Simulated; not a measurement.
# Simulated STM of H-type VSe2, 2 layers, 3R stacking, part 2 of 5

Aim: Tersoff-Hamann images and vacuum spectra of H-type VSe2, 2 layers, 3R stacking.

Plane-wave DFT, LDA, built-in PAW (the session's first sound run).

So far. Step 2 (Relaxing the slab): The lattice constant a goes from 3.330 to 3.234 Å.

## 3. Images and spectra

This step: plane-wave DFT, LDA, built-in PAW; Tersoff-Hamann images.

In the Tersoff-Hamann model the current follows the density of the states between the Fermi level and the bias, at the tip's place. That density is a faint tail, so the mesh is dense, empty bands are added and converged tightly, and narrow windows give the spectrum.

The cell differs from the one that the last finished run ended in (c 51.184 → 26.230 Å).

Contents of input.yaml:

```yaml
crystal:
  lattice:
    - [3.2338606538, 0.0, 0.0]
    - [-1.6169303269, 2.8006054785, 0.0]
    - [0.0, 0.0, 26.2296529731]
  atoms:
    - { symbol: Se, position: [0.3333333333, 0.6666666667, 0.3240607113], spin: 0.01 }
    - { symbol: V, position: [0.0, 0.0, 0.3847232326], spin: -0.47 }
    - { symbol: Se, position: [0.3333333333, 0.6666666667, 0.4443779176], spin: 0.01 }
    - { symbol: Se, position: [0.6666666667, 0.3333333333, 0.5556888311], spin: 0.01 }
    - { symbol: V, position: [0.3333333333, 0.6666666667, 0.6155043609], spin: -0.49 }
    - { symbol: Se, position: [0.6666666667, 0.3333333333, 0.6759392887] }
magnetization:
  spin_polarized: true
kpoints:
  mp_grid: { grid: [24, 24, 1] }
hamiltonian:
  xc: lda
scf:
  occupations: { method: fermi_dirac, width: 0.05 }
  convergence: { dr2_threshold: 1.0e-09 }
  n_extra_bands: 13
efield:
  axis: 3
  dipole_correction: true
  ramp_position: 0.97
  ramp_width: 0.06
output:
  band_densities:
    - { e_range: [-1.0, 0] }
    - { e_range: [-1.5, 0] }
    - { e_range: [-2.5, 0] }
    - { e_range: [0, 1.0] }
    - { e_range: [0, 1.5] }
    - { e_range: [0, 2.5] }
    - { e_range: [-3.0, -2.8] }
    - { e_range: [-2.8, -2.6] }
    - { e_range: [-2.6, -2.4] }
    - { e_range: [-2.4, -2.2] }
    - { e_range: [-2.2, -2.0] }
    - { e_range: [-2.0, -1.8] }
    - { e_range: [-1.8, -1.6] }
    - { e_range: [-1.6, -1.4] }
    - { e_range: [-1.4, -1.2] }
    - { e_range: [-1.2, -1.0] }
    - { e_range: [-1.0, -0.8] }
    - { e_range: [-0.8, -0.6] }
    - { e_range: [-0.6, -0.4] }
    - { e_range: [-0.4, -0.2] }
    - { e_range: [-0.2, 0.0] }
    - { e_range: [0.0, 0.2] }
    - { e_range: [0.2, 0.4] }
    - { e_range: [0.4, 0.6] }
    - { e_range: [0.6, 0.8] }
    - { e_range: [0.8, 1.0] }
    - { e_range: [1.0, 1.2] }
    - { e_range: [1.2, 1.4] }
    - { e_range: [1.4, 1.6] }
    - { e_range: [1.6, 1.8] }
    - { e_range: [1.8, 2.0] }
    - { e_range: [2.0, 2.2] }
    - { e_range: [2.2, 2.4] }
    - { e_range: [2.4, 2.6] }
    - { e_range: [2.6, 2.8] }
    - { e_range: [2.8, 3.0] }
  band_residual_tolerance: 0.0001
  dos: { projected: true, e_range: [-5, 4] }
  write_potential: true
  write_density: true
  volumetric_format: npy
```

Started as:

```sh
$ dft run input.yaml --threads 8 --pin off --max-ram 12288MiB --backend cpu --events-out ev --progress --plain --runs-dir out
```

Numbers of over 12 decimals in the logs are rounded to 6 here.

The log of the run:

```text
[...]
Crystal: 6 atoms, lattice volume = 237.556 Å³
Basis set: ecut = 420 eV, 4695 PW (Γ)
Bands: 58, of which v1, the nominal top of the filled ones, is band 45 counted from 1 (44 counted from 0)
Symmetry: 6 space group operations
k-points: 61 of 576 (time reversal used)
[...]
Starting moments: Σ|m| = 0.99 μB on 5 of 6 sites
[...]
SCF iter   1: F=—  HF=-27257.558518 eV  |F-HF|=—  |Δ(HF+E_count)|=         —  Δρ=2.33e-2 (↑1.32e-2 ↓2.33e-2)  dr2=5.34e0  dr2_m=2.07e-1  M=-0.179 μB ∫|m|=0.205 μB  β_m=0.37  ethr=3.10e-3  p=-0.000 e·Å  D=-1.87e-8 V/Å  ΔV_dip=0.00 eV  dr2_dipole=8.37e-1  V_vac-E_F(+/−)=6.65/6.65 eV  ⟨swp⟩=10.2  Hψ=31940  notcnv=0  defer=49
[...]
efield: sawtooth ramp at fractional position 0.9700 (set: `efield.ramp_position`, or a place that a band, a saddle search or an elastic batch's reference lends), width 0.0600; the density the first Hamiltonian is built on has a dipole p = -0.000 e·Å; the dipole correction subtracts the counter field D = -1.87e-8 V/Å, which shifts the + side's vacuum level by +0.00 eV against the − side's; the planar-averaged density in the ramp window peaks in size at 1.3e-6 e/Å³
[...]
SCF iter   2: F=—  HF=-27257.301873 eV  |F-HF|=—  |Δ(HF+E_count)|=   2.57e-1  Δρ=1.29e-2 (↑7.73e-3 ↓1.29e-2)  dr2=1.58e0  dr2_m=7.57e-2  M=-0.201 μB ∫|m|=0.221 μB  β_m=0.43  ethr=3.10e-3  p=-0.002 e·Å  D=-1.61e-3 V/Å  ΔV_dip=0.04 eV  dr2_dipole=3.88e-1  V_vac-E_F(+/−)=6.03/5.99 eV  ⟨swp⟩=2.1  Hψ=10470  notcnv=0  defer=496
density mixer auto → msr1: a metal under ldos (density of states about μ 1.23 of a free-electron gas's, 48 screened modes)
SCF iter   3: F=—  HF=-27258.035789 eV  |F-HF|=—  |Δ(HF+E_count)|=   7.34e-1  Δρ=3.93e-3 (↑2.95e-3 ↓3.93e-3)  dr2=1.19e-1  dr2_m=4.00e-3  M=-0.228 μB ∫|m|=0.246 μB  β_m=0.51  ethr=1.76e-3  p=-0.007 e·Å  D=-5.04e-3 V/Å  ΔV_dip=0.13 eV  dr2_dipole=1.76e-2  V_vac-E_F(+/−)=5.68/5.55 eV  ⟨swp⟩=2.0  Hψ=9625  notcnv=0  defer=496
[...]
SCF iter  28: F=-27258.182078 eV  HF=-27258.182078 eV  |F-HF|=3.64e-12  |Δ(HF+E_count)|=  5.09e-10  Δρ=1.65e-8 (↑1.23e-8 ↓1.65e-8)  dr2=1.40e-12  dr2_m=2.18e-13  M=-1.091 μB ∫|m|=1.215 μB  ethr=1.00e-12  p=0.001 e·Å  D=7.53e-4 V/Å  ΔV_dip=-0.02 eV  dr2_dipole=3.34e-14  V_vac-E_F(+/−)=5.73/5.75 eV  ⟨swp⟩=2.5  Hψ=16388  notcnv=0
SCF 1 converged in 28 iterations: F = -27258.182078 eV  dr2 = 1.40e-12
[...]
at 1 of the mixer's solves, the last at iteration 7, it left a direction of its history that read negative out of its fit and stepped the other way along it
[...]
NSCF: frozen V_eff on 45 k-points
efield: sawtooth ramp at fractional position 0.9700 (kept from the solve that this one continues, or follows in the run), width 0.0600; the density the first Hamiltonian is built on has a dipole p = 0.001 e·Å; the dipole correction subtracts the counter field D = 7.53e-4 V/Å, which shifts the + side's vacuum level by -0.02 eV against the − side's; the planar-averaged density in the ramp window peaks in size at 9.7e-7 e/Å³
SCF converged after 28 iterations
Magnetization: -1.0912 μB (44.4544 up, 45.5456 down)
Absolute magnetization: 1.2129 μB (∫|ρ↑−ρ↓|, with the PAW one-centre terms)
[...]
Per-site moments (μB) at R_I (Å): [(0.00696048, 1.011906), (-0.443050, 1.004868), (0.00947608, 1.004868), (0.010319, 1.005986), (-0.457875, 1.005986), (0.00519389, 1.010311)]
Free energy (F): -27258.182078 eV
[...]
Internal energy: -27258.141696 eV  (E = F + TS)
E sigma→0 (E₀):  -27258.161887 eV
Entropy (-TS):   -0.040382 eV (-6.730 meV/atom)
Fermi energy:    2.240660 eV
Dipole field:    D = 0.000753 V/Å  (p = 0.000989 e·Å, saw-weighted, corrected)
Work function:   Φ+ = 5.7253 eV   Φ− = 5.7451 eV
Levels:          The Fermi level and band energies are counted from a zero that moves with the ramp; work functions are not
[...]
--- Band table (eV; the first three rows and the last of 122) ---
  k-point 0 ↑: bands = [... 41 lower, 1.8040, 1.8303, 1.8303, 2.6239, 3.2760, 5.2586, 5.2586, 5.3882, ... 9 higher]
  k-point 1 ↑: bands = [... 41 lower, 1.7940, 1.8031, 1.8336, 2.6235, 3.2445, 5.1787, 5.2694, 5.2885, ... 9 higher]
  k-point 2 ↑: bands = [... 41 lower, 1.6908, 1.7175, 1.8638, 2.6174, 3.1445, 4.9863, 5.0480, 5.1466, ... 9 higher]
  k-point 60 ↓: bands = [... 41 lower, -0.6806, 0.7342, 0.8093, 2.4719, 2.4891, 3.3870, 3.3925, 4.3231, ... 9 higher]
--- Band densities, each state counted as filled ---
  window                                       electrons  max residual (eV)  cut levels
  e_range: [-1, 0]                   1.925347 + 2.677083             3.0e-6           0
  e_range: [-1.5, 0]                 4.111111 + 4.831597             3.2e-6           0
  e_range: [-2.5, 0]                 6.180556 + 7.171875             3.5e-6           0
  e_range: [0, 1]                    1.560764 + 0.394097             2.7e-5           0
  e_range: [0, 1.5]                  1.572917 + 1.380208             2.7e-5           0
  e_range: [0, 2.5]                  5.503472 + 5.081597             3.7e-5           0
  e_range: [-3, -2.8]                0.315972 + 0.336806             2.0e-6           0
  e_range: [-2.8, -2.6]              0.406250 + 0.510417             2.9e-6           0
  e_range: [-2.6, -2.4]              0.458333 + 0.416667             2.6e-6           0
  e_range: [-2.4, -2.2]              0.428819 + 0.501736             3.3e-6           0
  e_range: [-2.2, -2]                0.432292 + 0.500000             2.7e-6           0
  e_range: [-2, -1.8]                0.473958 + 0.302083             3.5e-6           0
  e_range: [-1.8, -1.6]              0.333333 + 0.416667             3.0e-6           0
  e_range: [-1.6, -1.4]              0.484375 + 0.873264             3.2e-6           0
  e_range: [-1.4, -1.2]              0.940972 + 0.942708             3.2e-6           0
  e_range: [-1.2, -1]                0.963542 + 0.718750             2.7e-6           0
  e_range: [-1, -0.8]                0.657986 + 0.564236             3.0e-6           0
  e_range: [-0.8, -0.6]              0.453125 + 0.303819             2.7e-6           0
  e_range: [-0.6, -0.4]              0.282986 + 0.442708             2.6e-6           0
  e_range: [-0.4, -0.2]              0.171875 + 0.729167             2.5e-6           0
  e_range: [-0.2, 0]                 0.359375 + 0.637153             2.5e-6           0
  e_range: [0, 0.2]                  0.697917 + 0.270833             6.0e-6           0
  e_range: [0.2, 0.4]                0.553819 + 0.059028             8.8e-6           0
  e_range: [0.4, 0.6]                0.218750 + 0.041667             1.1e-5           0
  e_range: [0.6, 0.8]                0.048611 + 0.022569             2.7e-5           0
  e_range: [0.8, 1]                  0.041667 + 0.000000             8.8e-6           0
  e_range: [1, 1.2]                  0.012153 + 0.048611             2.2e-5           0
  e_range: [1.2, 1.4]                0.000000 + 0.369792             9.1e-6           0
  e_range: [1.4, 1.6]                0.000000 + 1.026042             1.9e-5           0
  e_range: [1.6, 1.8]                0.345486 + 1.093750             3.7e-5           0
  e_range: [1.8, 2]                  1.151042 + 0.635417             3.3e-5           0
  e_range: [2, 2.2]                  1.302083 + 0.513889             2.9e-5           0
  e_range: [2.2, 2.4]                0.815972 + 0.527778             1.8e-5           0
  e_range: [2.4, 2.6]                0.534722 + 0.753472             1.1e-5           0
  e_range: [2.6, 2.8]                0.774306 + 0.395833             1.3e-5           0
  e_range: [2.8, 3]                  0.472222 + 0.347222             1.9e-5           0
```

Elapsed: 86 s, on 8 threads of Arm Neoverse V2, shared host; peak memory 2.1 GiB.

Numbers from this step:

| Item | Value |
| --- | --- |
| energy at zero smearing | -27258.1619 eV |
| total moment | -1.091 μB |
| site moments | 0.006960, -0.4431, 0.009476, 0.01032, -0.4579, 0.005194 μB |
| work function, upper face | 5.725 eV |
| dipole along the normal | 9.89e-4 e·Å |
| decay constant at -1 V | 1.318 Å⁻¹ |
| decay constant at -1.5 V | 1.373 Å⁻¹ |
| decay constant at -2.5 V | 1.395 Å⁻¹ |
| decay constant at +1 V | 1.215 Å⁻¹ |
| decay constant at +1.5 V | 1.234 Å⁻¹ |
| decay constant at +2.5 V | 1.101 Å⁻¹ |

Tip height over the top atom over a1 and a2. Constant current at the density 1.202e-06 e/Å^3, sample bias +1.5 V, tip polarisation 0.4 along the up spin.

Ten even steps from '_' (4.473 Å) to '@' (4.522 Å):
```
++++++++++++++====================++++++++++++++
++++++++========--------------========++++++++++
++++++======----::::::::::::----======++++++++++
++++====----::::::......::::::----====++++++++++
++++====--::::............::::--====++++++****++
++++==--::::....______....::::--==++++**********
++====--::....________....::--====++************
++==--::::..__________..::::--==++****######****
++==--::....________....::--==++****########****
++==--::....______....::--==++**######%%######**
++==--::............::--==++**####%%%%%%%%####**
++==--::::......::::--==++**####%%%%%%%%%%####**
++==--::::::::::::--==++**##%%%%@@@@@@@@%%%%##**
++==----::::::----==++**##%%%%@@@@@@@@@@%%%%##**
++====--------====++**####%%@@@@@@@@@@@@%%####**
++======--======++**####%%@@@@@@@@@@@@@@%%####**
++++========++++****##%%%%@@@@@@@@@@@@%%%%##****
++++======++++****####%%%%@@@@@@@@@@%%%%####****
++++++++++++****####%%%%%%@@@@@@@@%%%%%%####****
++++++++++++****######%%%%%%%%%%%%%%######****++
++++++++++******##########%%%%##########******++
++++++++++**********##############**********++++
++++++++++++****************************++++++++
++++++++++++++++++++++++++++++++++++++++++++++++
```
Columns: a1 from 0 to 0.958; rows upwards: a2 from 0 to 0.958.

Tip height over the top atom over a1 and a2. Constant current at the density 4.256e-04 e/Å^3, sample bias +2.5 V, tip polarisation 0.4 along the up spin.

Ten even steps from '_' (2.963 Å) to '@' (3.022 Å):
```
@@@@@@%%%%##****++============++****##%%%%@@@@@@
@@@@%%%%##**++++==----------==++++**##%%%%@@@@@@
@@%%%%##**++====--::::::::--====++**##%%%%@@@@@@
%%%%##**++==----::......::----==++**##%%%%@@@@@@
%%##**++==--::::........::::--==++**##%%%%%%%%%%
##**++==--::....______....::--==++**##%%%%%%%%%%
##**++==--::..________..::--==++**####%%%%%%%%##
**++==--::..__________..::--==++**####%%%%%%####
++==--::....________....::--==++**############**
++==--::....______....::--==++****##########****
++==--::............::--==++++**############**++
====--::::::..::::::--====++****##########****++
++==------::::------==++++******########******++
++======------======++++******##########******++
++++++========++++++********############********
****++++++++++********######################****
##************##################################
################################################
%%%%%%%%%%%%%%%%%%########################%%%%%%
%%%%%%%%%%%%%%%%%%########******########%%%%%%%%
@@@@@@@@@@%%%%%%%%######********######%%%%%%%%@@
@@@@@@@@@@%%%%%%####**************####%%%%%%@@@@
@@@@@@@@@@%%%%####****++++++++****####%%%%@@@@@@
@@@@@@@@%%%%####**++++++==++++++**####%%%%@@@@@@
```
Columns: a1 from 0 to 0.958; rows upwards: a2 from 0 to 0.958.

Tip height over the top atom over a1 and a2. Constant current at the density 2.501e-04 e/Å^3, sample bias -2.5 V, tip polarisation 0.4 along the up spin.

Ten even steps from '_' (2.81 Å) to '@' (3.16 Å):
```
::::::::----========++++++++========----::::::::
::::::::----------==========----------::::::::::
::::::::::::--------------------::::::::::::::::
------::::::::::::::::::::::::::::::------------
------::::::................::::::------========
====----::....__________....::----==============
====----::..____________..::----====++++++++++++
++==----::..__________..::----==++++**********++
++====--::..________..::--====++****########****
++++==--::..______..::--==++++**##############**
**++==--::..____..::--==++****##%%%%%%%%%%%%##**
**++==--::......::--==++**####%%%%%%@@%%%%%%####
**++==--::....::--==++**####%%%%@@@@@@@@%%%%####
++==----::::::----==++**##%%@@@@@@@@@@@@@@%%##**
++==----::::----==++**##%%%%@@@@@@@@@@@@%%%%##**
++==--::::::--==++**##%%%%@@@@@@@@@@@@@@%%%%##**
====--::::--====++**##%%%%@@@@@@@@@@@@%%%%##**++
==----::----==++**####%%@@@@@@@@@@@@@@%%####**++
----::::----==++**####%%%%@@@@@@@@%%%%####**++==
--::::::--====++**####%%%%%%@@%%%%%%####**++====
::::::::--====++**####%%%%%%%%%%%%####**++====--
::::::::--====++****##############****++====--::
::::::::--====++++******####******++++====--::::
::::::::----====++++++******++++++====----::::::
```
Columns: a1 from 0 to 0.958; rows upwards: a2 from 0 to 0.958.

Tip height over the top atom over a1 and a2. Constant current at the density 3.886e-06 e/Å^3, sample bias -2.5 V.

Values in Å, 12 rows by 16 columns, each cell a mean:
```
4.48 4.48 4.48 4.48 4.49 4.49 4.49 4.49 4.49 4.49 4.49 4.49 4.48 4.48 4.48 4.48
4.48 4.48 4.48 4.48 4.48 4.47 4.47 4.47 4.47 4.47 4.48 4.48 4.48 4.48 4.49 4.49
4.49 4.49 4.48 4.47 4.46 4.46 4.46 4.46 4.47 4.47 4.48 4.49 4.49 4.49 4.50 4.49
4.50 4.49 4.47 4.47 4.46 4.45 4.45 4.46 4.47 4.48 4.49 4.50 4.51 4.51 4.51 4.50
4.50 4.49 4.47 4.46 4.46 4.46 4.46 4.47 4.48 4.50 4.51 4.52 4.52 4.52 4.52 4.51
4.50 4.49 4.47 4.47 4.46 4.46 4.48 4.49 4.50 4.52 4.53 4.54 4.54 4.54 4.53 4.52
4.50 4.49 4.48 4.47 4.47 4.48 4.49 4.51 4.52 4.54 4.55 4.55 4.55 4.54 4.53 4.52
4.50 4.49 4.48 4.48 4.48 4.49 4.51 4.52 4.54 4.55 4.55 4.55 4.55 4.54 4.53 4.51
4.49 4.49 4.48 4.48 4.49 4.50 4.52 4.53 4.54 4.55 4.55 4.55 4.54 4.53 4.52 4.51
4.49 4.48 4.48 4.49 4.50 4.51 4.52 4.53 4.54 4.54 4.54 4.54 4.53 4.52 4.51 4.50
4.48 4.48 4.49 4.49 4.50 4.51 4.52 4.53 4.53 4.53 4.53 4.52 4.51 4.50 4.49 4.49
4.48 4.48 4.48 4.49 4.50 4.50 4.51 4.51 4.51 4.51 4.51 4.50 4.50 4.49 4.48 4.48
```
Columns: a1 from 0 to 0.958; rows upwards: a2 from 0 to 0.958.

[end of part 2 of 5]

[Logs are printed without paths, hosts, clocks, repeated set-up lines and the standing remarks that a program may print on its own settings, such as how far it seeks lower states.]

[Hosts, paths, dates, database ids (printed as entryN), source tags and the programs' standing remarks are cut or masked in the printed files.]
